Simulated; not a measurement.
**Se on Mo(110): change of the work function**

How does Se on the hollow site change the work function of Mo(110) as the layer fills?

Program: an electronic-structure code. Level of theory: plane-wave DFT, PBE, built-in PAW. Results are calculated unless marked as measured.

**1. The starting structure**

The cell holds 4 atoms: 4 Mo. Cell: a = 2.728 Å, b = 2.728 Å, c = 24.682 Å, α = 90.0°, β = 90.0°, γ = 70.5°. Vacuum lies along c.

**2. The clean slab**

The bare slab comes first, as the zero from which every change is counted. The two lowest layers are held at bulk places and the upper ones relax. The dipole correction removes the false field that a one-sided slab makes across the periodic vacuum, so each face gets a flat vacuum level of its own.

The input, input.yaml:

```yaml
crystal:
  lattice:
    - [2.2273863607, -1.575, 0.0]
    - [2.2273863607, 1.575, 0.0]
    - [0.0, 0.0, 24.6821590822]
  atoms:
    - { symbol: Mo, position: [0.0, 0.0, 0.3646358477] }
    - { symbol: Mo, position: [0.5, 0.5, 0.4548786159] }
    - { symbol: Mo, position: [0.0, 0.0, 0.5451213841] }
    - { symbol: Mo, position: [0.5, 0.5, 0.6353641523] }
kpoints:
  mp_grid: { grid: [12, 12, 1] }
hamiltonian:
  xc: pbe
scf:
  occupations: { method: fermi_dirac, width: 0.1 }
  convergence: { dr2_threshold: 1.0e-08 }
efield:
  axis: 3
  dipole_correction: true
  ramp_position: 0.97
  ramp_width: 0.06
relax:
  f_tol: 0.02
  max_steps: 60
  constraints: [{ sites: [0, 1] }]
output:
  write_potential: true
  write_density: true
  volumetric_format: npy
```

Command:

```sh
> dft run input.yaml --threads 4 --pin off --max-ram 6144MiB --backend cpu --events-out ev --progress --plain --runs-dir out
```

Numbers of over 12 decimals in the logs are rounded to 6 here.

Output:

```text
Engine: dft, aarch64-unknown-linux-gnu
Pseudopotentials: kind: paw
Pseudopotential: Mo, paw, valence charge 14, recommended cutoff 420 eV (normal), Mo.paw
Functional definition: PBE
  parameter kappa = 0.804
  parameter beta = 0.066725
  exchange = pbe_x(kappa = kappa, mu = beta*pi^2/3)
  correlation = pbe_c(beta = beta)
Crystal: 4 atoms, lattice volume = 173.177 Å³
Basis set: ecut = 420 eV, 3445 PW (Γ), exchange–correlation on 40×40×360 points (8 copies of the dense FFT grid, shifted against one another)
Bands: 34, of which v1, the nominal top of the filled ones, is band 28 counted from 1 (27 counted from 0)
Symmetry: 4 space group operations
k-points: 43 of 144
Non-local potential: Mo, projectors of the file, l = 0: 3, l = 1: 2, l = 2: 2, l = 3: 1
PAW form: soft (Blöchl's): semilocal exchange-correlation on the pseudo side does not see the compensation charge
PAW one-centre angular grid: Mo, 590 points (default); XC on 64 Gauss nodes
Initial density: superposition of atomic densities (neutral atoms: chi_scale 0, normalization atom), corrected by the library's trained network
Initial wavefunctions: pseudopotential atomic-orbital guess
Functional: x = pbe(κ = 0.804, μ = 0.219515), c = pbe(β = 0.066725)
SCF iter   1: F=—  HF=-19821.647128 eV  |F-HF|=—  |Δ(HF+E_count)|=         —  Δρ=3.78e-3  dr2=1.40e-1  ethr=1.77e-3  p=-0.000 e·Å  D=-4.77e-14 V/Å  ΔV_dip=0.00 eV  dr2_dipole=1.17e-6  V_vac-E_F(+/−)=4.86/4.86 eV  ⟨swp⟩=8.9  Hψ=15645  notcnv=0  defer=5
efield: sawtooth ramp at fractional position 0.9700 (set: `efield.ramp_position`, or a place that a band, a saddle search or an elastic batch's reference lends), width 0.0600; the density the first Hamiltonian is built on has a dipole p = -0.000 e·Å; the dipole correction subtracts the counter field D = -4.77e-14 V/Å, which shifts the + side's vacuum level by +0.00 eV against the − side's; the planar-averaged density in the ramp window peaks in size at 1.4e-5 e/Å³
automatic band count: the SCF goes on with 40 bands, as 34 were too few: the levels above may hold too much charge
preconditioner: auto → LDOS  [metal: Δε(μ)=0.026 eV  Ē_g=5.170 eV  σ=0.100 eV  W_gap=0.07  n_scr=16 (ndim 8)  ℏωp=13.8 eV  f_vac=0.563  D(μ)=3.57/eV (n_scr^D=14)  β→1.0]
SCF iter   2: F=—  HF=-19821.643445 eV  |F-HF|=—  |Δ(HF+E_count)|=   3.68e-3  Δρ=1.93e-3  dr2=1.96e-2  ethr=2.50e-4  p=0.000 e·Å  D=4.94e-6 V/Å  ΔV_dip=-0.00 eV  dr2_dipole=1.04e-6  V_vac-E_F(+/−)=4.70/4.70 eV  ⟨swp⟩=2.1  Hψ=2763  notcnv=0  defer=21
SCF iter   3: F=—  HF=-19821.641432 eV  |F-HF|=—  |Δ(HF+E_count)|=   2.01e-3  Δρ=5.02e-4  dr2=1.45e-3  ethr=3.50e-5  p=0.000 e·Å  D=3.71e-6 V/Å  ΔV_dip=-0.00 eV  dr2_dipole=1.26e-7  V_vac-E_F(+/−)=4.72/4.72 eV  ⟨swp⟩=2.2  Hψ=2388  notcnv=0  defer=21
SCF iter   4: F=—  HF=-19821.641192 eV  |F-HF|=—  |Δ(HF+E_count)|=   2.41e-4  Δρ=1.36e-4  dr2=7.48e-5  ethr=2.60e-6  p=0.000 e·Å  D=1.73e-6 V/Å  ΔV_dip=-0.00 eV  dr2_dipole=3.26e-8  V_vac-E_F(+/−)=4.71/4.71 eV  ⟨swp⟩=3.0  Hψ=2598  notcnv=0  defer=21
SCF iter   5: F=—  HF=-19821.641212 eV  |F-HF|=—  |Δ(HF+E_count)|=   2.06e-5  Δρ=3.96e-5  dr2=6.14e-6  ethr=1.34e-7  p=0.000 e·Å  D=1.84e-7 V/Å  ΔV_dip=-0.00 eV  dr2_dipole=7.59e-10  V_vac-E_F(+/−)=4.70/4.70 eV  ⟨swp⟩=2.6  Hψ=2473  notcnv=0  defer=21
SCF iter   6: F=—  HF=-19821.641292 eV  |F-HF|=—  |Δ(HF+E_count)|=   7.97e-5  Δρ=1.55e-5  dr2=8.69e-7  ethr=1.10e-8  p=-0.000 e·Å  D=-9.75e-8 V/Å  ΔV_dip=0.00 eV  dr2_dipole=2.59e-12  V_vac-E_F(+/−)=4.70/4.70 eV  ⟨swp⟩=2.1  Hψ=2413  notcnv=0  defer=21
SCF iter   7: F=—  HF=-19821.641293 eV  |F-HF|=—  |Δ(HF+E_count)|=   4.78e-7  Δρ=4.02e-6  dr2=7.38e-8  ethr=1.55e-9  p=-0.000 e·Å  D=-1.25e-7 V/Å  ΔV_dip=0.00 eV  dr2_dipole=3.69e-11  V_vac-E_F(+/−)=4.69/4.69 eV  ⟨swp⟩=2.1  Hψ=2303  notcnv=0  defer=21
SCF iter   8: F=-19821.641293 eV  HF=-19821.641293 eV  |F-HF|=4.27e-9  |Δ(HF+E_count)|=   8.39e-8  Δρ=1.47e-6  dr2=6.62e-9  ethr=1.79e-11  p=-0.000 e·Å  D=-2.43e-8 V/Å  ΔV_dip=0.00 eV  dr2_dipole=1.83e-12  V_vac-E_F(+/−)=4.69/4.69 eV  ⟨swp⟩=10.7  Hψ=11440  notcnv=0
SCF 1 converged in 8 iterations: F = -19821.641293 eV  dr2 = 6.62e-9
  greatest PAW one-centre occupation: 0.998 electrons in one spin orbital (limit 2), on the Mo atom at site 0 (counted from 0), in its partial waves of l = 0
relax step   1: F+E_penalty+E_count = -19821.64129266 eV  Δ(F+E_penalty+E_count) = +0.000e0 eV  max|allowed force component| = 6.071e-1 eV/Å  Δτ_max = 0.0000 Å  (8 SCF iters, accepted)
Bands: 40, of which v1, the nominal top of the filled ones, is band 28 counted from 1 (27 counted from 0)
Initial density: handed on by an earlier stage of this run
Initial wavefunctions: those handed on with the density
iter 1 solved again at ethr=6.81e-4 eV; its pass at ethr=3.10e-3 eV (dr2=3.81e-1 eV) is discarded
SCF iter   1: F=—  HF=-19821.655302 eV  |F-HF|=—  |Δ(HF+E_count)|=         —  Δρ=9.01e-3  dr2=3.79e-1  ethr=6.81e-4  p=0.000 e·Å  D=7.11e-7 V/Å  ΔV_dip=-0.00 eV  dr2_dipole=2.16e-3  V_vac-E_F(+/−)=4.71/4.71 eV  ⟨swp⟩=1.6  Hψ=6582  notcnv=0  defer=26
efield: sawtooth ramp at fractional position 0.9700 (set: `efield.ramp_position`, or a place that a band, a saddle search or an elastic batch's reference lends), width 0.0600; the density the first Hamiltonian is built on has a dipole p = 0.000 e·Å; the dipole correction subtracts the counter field D = 7.11e-7 V/Å, which shifts the + side's vacuum level by -0.00 eV against the − side's; the planar-averaged density in the ramp window peaks in size at 3.6e-6 e/Å³
preconditioner: auto → LDOS  [metal: Δε(μ)=0.032 eV  Ē_g=5.280 eV  σ=0.100 eV  W_gap=0.08  n_scr=16 (ndim 8)  ℏωp=13.8 eV  f_vac=0.569  D(μ)=3.64/eV (n_scr^D=14)  β→1.0]
SCF iter   2: F=—  HF=-19821.637650 eV  |F-HF|=—  |Δ(HF+E_count)|=   1.77e-2  Δρ=4.01e-3  dr2=1.08e-1  ethr=6.78e-4  p=0.007 e·Å  D=7.44e-3 V/Å  ΔV_dip=-0.18 eV  dr2_dipole=1.22e-3  V_vac-E_F(+/−)=4.51/4.69 eV  ⟨swp⟩=2.3  Hψ=2710  notcnv=0  defer=26
SCF iter   3: F=—  HF=-19821.629266 eV  |F-HF|=—  |Δ(HF+E_count)|=   8.38e-3  Δρ=1.79e-3  dr2=1.82e-2  ethr=1.92e-4  p=0.006 e·Å  D=6.37e-3 V/Å  ΔV_dip=-0.16 eV  dr2_dipole=2.87e-4  V_vac-E_F(+/−)=4.55/4.71 eV  ⟨swp⟩=2.4  Hψ=3010  notcnv=0  defer=26
SCF iter   4: F=—  HF=-19821.625514 eV  |F-HF|=—  |Δ(HF+E_count)|=   3.75e-3  Δρ=4.20e-4  dr2=7.00e-4  ethr=3.26e-5  p=0.007 e·Å  D=7.29e-3 V/Å  ΔV_dip=-0.18 eV  dr2_dipole=1.75e-5  V_vac-E_F(+/−)=4.52/4.70 eV  ⟨swp⟩=3.0  Hψ=2790  notcnv=0  defer=26
[...]
SCF iter   2: F=—  HF=-19821.665870 eV  |F-HF|=—  |Δ(HF+E_count)|=   3.93e-3  Δρ=2.32e-3  dr2=4.41e-2  ethr=1.98e-4  p=0.006 e·Å  D=6.20e-3 V/Å  ΔV_dip=-0.15 eV  dr2_dipole=3.08e-3  V_vac-E_F(+/−)=4.55/4.71 eV  ⟨swp⟩=2.0  Hψ=2812  notcnv=0  defer=26
SCF iter   3: F=—  HF=-19821.662933 eV  |F-HF|=—  |Δ(HF+E_count)|=   2.94e-3  Δρ=8.29e-4  dr2=4.40e-3  ethr=7.87e-5  p=0.006 e·Å  D=6.03e-3 V/Å  ΔV_dip=-0.15 eV  dr2_dipole=6.38e-4  V_vac-E_F(+/−)=4.55/4.70 eV  ⟨swp⟩=2.0  Hψ=2291  notcnv=0  defer=26
SCF iter   4: F=—  HF=-19821.662283 eV  |F-HF|=—  |Δ(HF+E_count)|=   6.51e-4  Δρ=2.74e-4  dr2=4.17e-4  ethr=7.86e-6  p=0.005 e·Å  D=5.31e-3 V/Å  ΔV_dip=-0.13 eV  dr2_dipole=6.02e-5  V_vac-E_F(+/−)=4.57/4.70 eV  ⟨swp⟩=3.5  Hψ=3106  notcnv=0  defer=26
SCF iter   5: F=—  HF=-19821.662246 eV  |F-HF|=—  |Δ(HF+E_count)|=   3.68e-5  Δρ=7.82e-5  dr2=1.95e-5  ethr=7.45e-7  p=0.005 e·Å  D=5.03e-3 V/Å  ΔV_dip=-0.12 eV  dr2_dipole=1.51e-6  V_vac-E_F(+/−)=4.57/4.70 eV  ⟨swp⟩=2.5  Hψ=2546  notcnv=0  defer=26
SCF iter   6: F=—  HF=-19821.662253 eV  |F-HF|=—  |Δ(HF+E_count)|=   7.25e-6  Δρ=2.97e-5  dr2=1.84e-6  ethr=3.47e-8  p=0.005 e·Å  D=4.92e-3 V/Å  ΔV_dip=-0.12 eV  dr2_dipole=6.05e-9  V_vac-E_F(+/−)=4.57/4.70 eV  ⟨swp⟩=2.1  Hψ=2333  notcnv=0  defer=26
SCF iter   7: F=—  HF=-19821.662328 eV  |F-HF|=—  |Δ(HF+E_count)|=   7.45e-5  Δρ=1.27e-5  dr2=5.17e-7  ethr=3.28e-9  p=0.005 e·Å  D=4.84e-3 V/Å  ΔV_dip=-0.12 eV  dr2_dipole=2.83e-8  V_vac-E_F(+/−)=4.58/4.70 eV  ⟨swp⟩=2.1  Hψ=2436  notcnv=0  defer=26
SCF iter   8: F=—  HF=-19821.662328 eV  |F-HF|=—  |Δ(HF+E_count)|=   8.29e-8  Δρ=2.78e-6  dr2=3.22e-8  ethr=9.24e-10  p=0.005 e·Å  D=4.83e-3 V/Å  ΔV_dip=-0.12 eV  dr2_dipole=1.60e-9  V_vac-E_F(+/−)=4.58/4.70 eV  ⟨swp⟩=2.8  Hψ=3061  notcnv=0  defer=26
SCF iter   9: F=-19821.662328 eV  HF=-19821.662328 eV  |F-HF|=6.62e-9  |Δ(HF+E_count)|=   1.90e-8  Δρ=8.02e-7  dr2=1.26e-9  ethr=1.79e-11  p=0.005 e·Å  D=4.82e-3 V/Å  ΔV_dip=-0.12 eV  dr2_dipole=8.06e-15  V_vac-E_F(+/−)=4.58/4.70 eV  ⟨swp⟩=10.1  Hψ=11130  notcnv=0
SCF 3 converged in 9 iterations: F = -19821.662328 eV  dr2 = 1.26e-9
relax step   3: F+E_penalty+E_count = -19821.66232783 eV  Δ(F+E_penalty+E_count) = -2.104e-2 eV  max|allowed force component| = 1.718e-1 eV/Å  Δτ_max = 0.0695 Å  (9 SCF iters, accepted)
SCF iter   1: F=—  HF=-19821.663916 eV  |F-HF|=—  |Δ(HF+E_count)|=         —  Δρ=8.39e-4  dr2=3.50e-3  ethr=6.23e-5  p=0.005 e·Å  D=4.82e-3 V/Å  ΔV_dip=-0.12 eV  dr2_dipole=1.17e-4  V_vac-E_F(+/−)=4.57/4.69 eV  ⟨swp⟩=2.4  Hψ=3395  notcnv=0  defer=26
efield: sawtooth ramp at fractional position 0.9700 (set: `efield.ramp_position`, or a place that a band, a saddle search or an elastic batch's reference lends), width 0.0600; the density the first Hamiltonian is built on has a dipole p = 0.005 e·Å; the dipole correction subtracts the counter field D = 4.82e-3 V/Å, which shifts the + side's vacuum level by -0.12 eV against the − side's; the planar-averaged density in the ramp window peaks in size at 4.2e-6 e/Å³
preconditioner: auto → LDOS  [metal: Δε(μ)=0.010 eV  Ē_g=5.198 eV  σ=0.100 eV  W_gap=0.02  n_scr=16 (ndim 8)  ℏωp=13.8 eV  f_vac=0.567  D(μ)=3.47/eV (n_scr^D=14)  β→1.0]
SCF iter   2: F=—  HF=-19821.663778 eV  |F-HF|=—  |Δ(HF+E_count)|=   1.38e-4  Δρ=4.26e-4  dr2=1.37e-3  ethr=6.24e-6  p=0.004 e·Å  D=4.06e-3 V/Å  ΔV_dip=-0.10 eV  dr2_dipole=2.10e-5  V_vac-E_F(+/−)=4.60/4.70 eV  ⟨swp⟩=2.0  Hψ=2569  notcnv=0  defer=26
SCF iter   3: F=—  HF=-19821.663680 eV  |F-HF|=—  |Δ(HF+E_count)|=   9.75e-5  Δρ=1.70e-4  dr2=1.67e-4  ethr=2.44e-6  p=0.004 e·Å  D=4.18e-3 V/Å  ΔV_dip=-0.10 eV  dr2_dipole=3.14e-6  V_vac-E_F(+/−)=4.59/4.69 eV  ⟨swp⟩=2.0  Hψ=2242  notcnv=0  defer=26
SCF iter   4: F=—  HF=-19821.663648 eV  |F-HF|=—  |Δ(HF+E_count)|=   3.23e-5  Δρ=4.02e-5  dr2=5.53e-6  ethr=2.98e-7  p=0.004 e·Å  D=4.07e-3 V/Å  ΔV_dip=-0.10 eV  dr2_dipole=5.62e-7  V_vac-E_F(+/−)=4.60/4.70 eV  ⟨swp⟩=3.4  Hψ=3040  notcnv=0  defer=26
SCF iter   5: F=—  HF=-19821.663725 eV  |F-HF|=—  |Δ(HF+E_count)|=   7.67e-5  Δρ=1.23e-5  dr2=5.71e-7  ethr=9.88e-9  p=0.004 e·Å  D=3.99e-3 V/Å  ΔV_dip=-0.10 eV  dr2_dipole=4.19e-8  V_vac-E_F(+/−)=4.60/4.70 eV  ⟨swp⟩=2.7  Hψ=2627  notcnv=0  defer=26
SCF iter   6: F=—  HF=-19821.663725 eV  |F-HF|=—  |Δ(HF+E_count)|=   2.10e-7  Δρ=3.79e-6  dr2=5.79e-8  ethr=1.02e-9  p=0.004 e·Å  D=3.95e-3 V/Å  ΔV_dip=-0.10 eV  dr2_dipole=2.24e-9  V_vac-E_F(+/−)=4.60/4.70 eV  ⟨swp⟩=2.3  Hψ=2351  notcnv=0  defer=26
SCF iter   7: F=-19821.663725 eV  HF=-19821.663725 eV  |F-HF|=3.88e-9  |Δ(HF+E_count)|=   3.93e-8  Δρ=1.56e-6  dr2=8.52e-9  ethr=1.79e-11  p=0.004 e·Å  D=3.94e-3 V/Å  ΔV_dip=-0.10 eV  dr2_dipole=2.54e-10  V_vac-E_F(+/−)=4.60/4.70 eV  ⟨swp⟩=10.8  Hψ=11535  notcnv=0
SCF 4 converged in 7 iterations: F = -19821.663725 eV  dr2 = 8.52e-9
relax step   4: F+E_penalty+E_count = -19821.66372504 eV  Δ(F+E_penalty+E_count) = -1.397e-3 eV  max|allowed force component| = 6.160e-3 eV/Å  Δτ_max = 0.0105 Å  (7 SCF iters, accepted)
NSCF: frozen V_eff on 43 k-points
the band table was solved once a step of the walk had ended and its energy, with any forces and stress, was formed, with the checks that follow a solve (8320 applications of the Hamiltonian). They found nothing against the state; the energy, forces and stress were not computed again (output.eigenvalues in the input reference)
SCF converged after 7 iterations
Free energy (F): -19821.663725 eV
Harris-Foulkes:  -19821.663725 eV  (|F-HF|=3.88e-9)
Internal energy: -19821.546906 eV  (E = F + TS)
E sigma→0 (E₀):  -19821.605316 eV
Entropy (-TS):   -0.116819 eV (-29.205 meV/atom)
Fermi energy:    4.749028 eV
Dipole field:    D = 0.003959 V/Å  (p = 0.003789 e·Å, saw-weighted, corrected)
Work function:   Φ+ = 4.5981 eV   Φ− = 4.6959 eV
Levels:          The Fermi level and band energies are counted from a zero that moves with the ramp; work functions are not
--- Per-component energies (eV) ---
  E_band       = -1128.803101
  E_kinetic    = 1758.636077
  E_local      = -73076.344926  (includes V_loc(G=0)·N_el)
  E_nonlocal   = 573.008626
  E_hartree    = 35551.714988
  E_xc         = -730.509318
  E_vxc        = -911.323818  (∫ρ·V_xc dr)
  E_paw        = -12805.328642  (= ΣΔE_a)
  E_vpaw       = -576.218629  (= ΣTr[D̂ρ^β])
  E_aug_tail   = 0.000170  (compensation charges beyond the density's cutoff)
  E_efield     = 0.000007  (sawtooth field / dipole correction)
  E_vefield    = 0.002053  (∫n·V_field dr)
  E_ewald      = 28907.276112
  E_smearing   = -0.116819  (= −TS)
  E_closure    = -0.000000  (closes the sum)
  Σ components = -19821.663725   (vs F -19821.663725, Δ=0.00e0)
--- Forces (eV/Å), atoms counted from 1 ---
  atom   1  Mo     0.00000000     0.00000000     0.48968382
  atom   2  Mo     0.00000000    -0.00000000    -0.48732685
  atom   3  Mo     0.00000000    -0.00000000    -0.00615989
  atom   4  Mo     0.00000000     0.00000000     0.00374740
  max |Σ_I F_I| component: 5.55e-5 eV/Å
--- Band table (eV; the first three rows and the last of 43) ---
  k-point 0: bands = [... 24 lower, 3.2679, 3.3587, 3.5222, 3.7666, 4.8655, 5.1015, 5.8499, 5.9160, ... 8 higher]
  k-point 1: bands = [... 24 lower, 3.1262, 3.2374, 3.5562, 3.9741, 4.5550, 5.1890, 5.4643, 5.7715, ... 8 higher]
  k-point 2: bands = [... 24 lower, 2.9540, 3.0742, 3.7021, 3.9784, 4.4501, 4.6794, 5.6510, 5.7078, ... 8 higher]
  k-point 42: bands = [... 24 lower, 3.2412, 5.2680, 5.2859, 5.5507, 5.7353, 6.1980, 7.4154, 7.7054, ... 8 higher]
--- Relaxed structure (4 steps of the walk, 3 accepted, 0 SCFs on fresh bases) ---
  F+E_penalty+E_count = -19821.66372504 eV   max|allowed force component| = 6.160e-3 eV/Å
  atoms:
    - { symbol: Mo, position: [0.0, 0.0, 0.364636] }
    - { symbol: Mo, position: [0.500000, 0.500000, 0.454879] }
    - { symbol: Mo, position: [-3.9180990042764115e-19, 3.9180990042764115e-19, 0.546022] }
    - { symbol: Mo, position: [0.500000, 0.500000, 0.632974] }
```

Run time: 26 s. Hardware: 4 threads of Arm Neoverse V1, shared host; peak memory 0.6 GiB; 1.7 min of CPU time.

Step by step:

| step | energy less that of the first step (eV) | largest force component (eV/Å) |
| --- | --- | --- |
| 1 | 0.0000 | 0.6071 |
| 2 | 0.0156 | 0.8030 |
| 3 | -0.0210 | 0.1718 |
| 4 | -0.0224 | 0.0062 |

Relaxation step 2 was tried and not accepted.

The run keeps the 4 symmetry operations that it works with, so distortions that break them were not tested.

The atoms that moved most (Å):

| atom | dx | dy | dz | length |
| --- | --- | --- | --- | --- |
| Mo4 | 0.000 | 0.000 | -0.059 | 0.059 |
| Mo3 | 0.000 | 0.000 | 0.022 | 0.022 |

This step gave:

| Item | Value |
| --- | --- |
| energy at zero smearing | -19821.6053 eV |
| work function, upper face | 4.598 eV |
| work function, lower face | 4.696 eV |
| dipole along the normal | 0.003789 e·Å |
| step between the vacuum levels | -0.09771 eV |

Running mean over 2.227 Å of the planar mean; the ramp of the sawtooth is left out. Electron's electrostatic potential energy less the Fermi level against z:

z (Å), electron's electrostatic potential energy less the Fermi level (eV) and a bar from the least value:
```
        4        4.7 ##############################
        5        4.7 ##############################
        6        4.6 ##############################
        7        3.2 ############################
        8       -6.0 ############
        9      -12.4 ##
       10      -12.7 #
       11      -12.9 #
       12      -12.7 #
       13      -12.8 #
       14      -13.4 
       15      -13.3 
       16      -11.5 ###
       17       -1.5 ####################
       18        4.0 #############################
       19        4.5 ##############################
       20        4.6 ##############################
       21        4.6 ##############################
```

The relaxation took 4 steps and lowered the energy by 0.022 eV; the largest force on the free atoms ends at 0.0062 eV/Å.

The work function of the upper face is 4.60 eV.

(Part 1 of 3 ends here.)

[Logs are printed without paths, hosts, clocks, repeated set-up lines and the standing remarks that a program may print on its own settings, such as how far it seeks lower states.]

[Hosts, paths, dates, database ids (printed as entryN), source tags and the programs' standing remarks are cut or masked in the printed files.]

[Maps of the electrostatic potential energy from the program leave out the sawtooth potential of an applied field or a dipole correction, so their vacuum need not be flat; planar profiles and work functions include it.]
